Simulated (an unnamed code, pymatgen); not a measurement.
## An unknown phase: cell and symmetry from its lines

The list is the powder pattern of one crystalline phase, taken with X-rays of λ = 0.5 Å. Its formula is KAl3.

Simulated with pymatgen: kinematic powder X-ray diffraction, neutral independent atoms without anomalous dispersion, Lorentz-polarisation factor of an unpolarised beam without monochromator; isotropic B of 0.47 Å² (K) and 0.36 Å² (Al). Listed are lines of intensity 1 or more between 2° and 25°.

2θ in degrees (relative intensity): 4.284 (31), 7.424 (20), 7.766 (21), 8.574 (24), 10.751 (100), 11.351 (28), 12.970 (19), 13.665 (3.1), 14.425 (27), 14.879 (8.6), 14.960 (5.1), 15.490 (2.9), 15.568 (8.7), 16.804 (33), 17.197 (3.8), 17.267 (16), 18.393 (1.1), 18.753 (4.9), 19.725 (3.3), 19.787 (6.7), 19.858 (3.9), 19.981 (1.0), 20.254 (2.3), 20.781 (1.5), 21.342 (12), 21.542 (2.5), 21.599 (3.5), 22.398 (9.2), 22.516 (1.1), 22.868 (5.3), 23.444 (6.0), 23.679 (3.4), 23.739 (1.6), 24.023 (2.1), 24.905 (11)

**Task.** Index the lines, give the cell and say what the absences tell of the space group.

The lines index on hexagonal axes, where 1/d² = 4(h² + hk + k²)/(3a²) + l²/c². Least squares over the listed lines gives 4/(3a²) = 0.022353 and 1/c² = 0.051023 Å⁻².

| 2θ (°) | 1/d² obs | hkl | 1/d² calc |
| --- | --- | --- | --- |
| 4.284 | 0.02235 | 100 | 0.02235 |
| 7.424 | 0.06706 | 110 | 0.06706 |
| 7.766 | 0.07337 | 101 | 0.07338 |
| 8.574 | 0.08941 | 200 | 0.08941 |
| 10.751 | 0.14042 | 201 | 0.14043 |
| 11.351 | 0.15648 | 210 | 0.15647 |
| 12.970 | 0.20410 | 002 | 0.20409 |
| 13.665 | 0.22645 | 102 | 0.22644 |
| 14.425 | 0.25220 | 301 | 0.25220 |
| 14.879 | 0.26824 | 220 | 0.26823 |
| 14.960 | 0.27115 | 112 | 0.27115 |
| 15.490 | 0.29058 | 310 | 0.29059 |
| 15.568 | 0.29350 | 202 | 0.29350 |
| 16.804 | 0.34161 | 311 | 0.34161 |
| 17.197 | 0.35765 | 400 | 0.35764 |
| 17.267 | 0.36054 | 212 | 0.36056 |
| 18.393 | 0.40868 | 401 | 0.40867 |
| 18.753 | 0.42469 | 320 | 0.42470 |
| 19.725 | 0.46941 | 410 | 0.46941 |
| 19.787 | 0.47234 | 222 | 0.47232 |
| 19.858 | 0.47570 | 321 | 0.47572 |
| 19.981 | 0.48155 | 103 | 0.48156 |
| 20.254 | 0.49466 | 312 | 0.49468 |
| 20.781 | 0.52045 | 411 | 0.52043 |
| 21.342 | 0.54860 | 203 | 0.54862 |
| 21.542 | 0.55881 | 500 | 0.55882 |
| 21.599 | 0.56174 | 402 | 0.56173 |
| 22.398 | 0.60353 | 330 | 0.60352 |
| 22.516 | 0.60982 | 501 | 0.60984 |
| 22.868 | 0.62878 | 322 | 0.62879 |
| 23.444 | 0.66041 | 303 | 0.66038 |
| 23.679 | 0.67352 | 412 | 0.67350 |
| 23.739 | 0.67689 | 421 | 0.67690 |
| 24.023 | 0.69294 | 510 | 0.69293 |
| 24.905 | 0.74394 | 511 | 0.74396 |

Cell: a = 7.7233 Å, c = 4.4271 Å; volume 228.7 Å³.

In the true structure no condition holds for general hkl: the lattice is primitive. Further conditions: hhl: l=2n (conditions on zones mark glide planes, those on rows screw axes). Absences alone leave P31c, P-31c, P6_3mc, P-62c and P6_3/mmc; intensities must choose among them.

In the model, 2 formula units of KAl3 fill the cell, 28.6 Å³ a site, density 1.74 g/cm³.

The pattern was computed from this structure, KAl3, P6_3/mmc (no. 194):

| site | atom | x | y | z |
| --- | --- | --- | --- | --- |
| 2d | K | 1/3 | 2/3 | 3/4 |
| 6h | Al | 0.1204 | 0.8796 | 1/4 |

A made-up structure: cell and coordinates come from a r2SCAN relaxation of a made-up starting structure.

What the underlying runs cost (KAl3), all on 4 threads of Arm Neoverse N1, shared host:

| program | run | level | atoms | k-mesh | cutoff | wall time |
| --- | --- | --- | --- | --- | --- | --- |
| pymatgen | X-ray powder pattern | – | – | – | – | 2 s |
| unnamed code | cell relaxation | r2SCAN | 8 | 5×5×5 | 500 eV | 61 s |

[A formula made up here can match a known compound.]
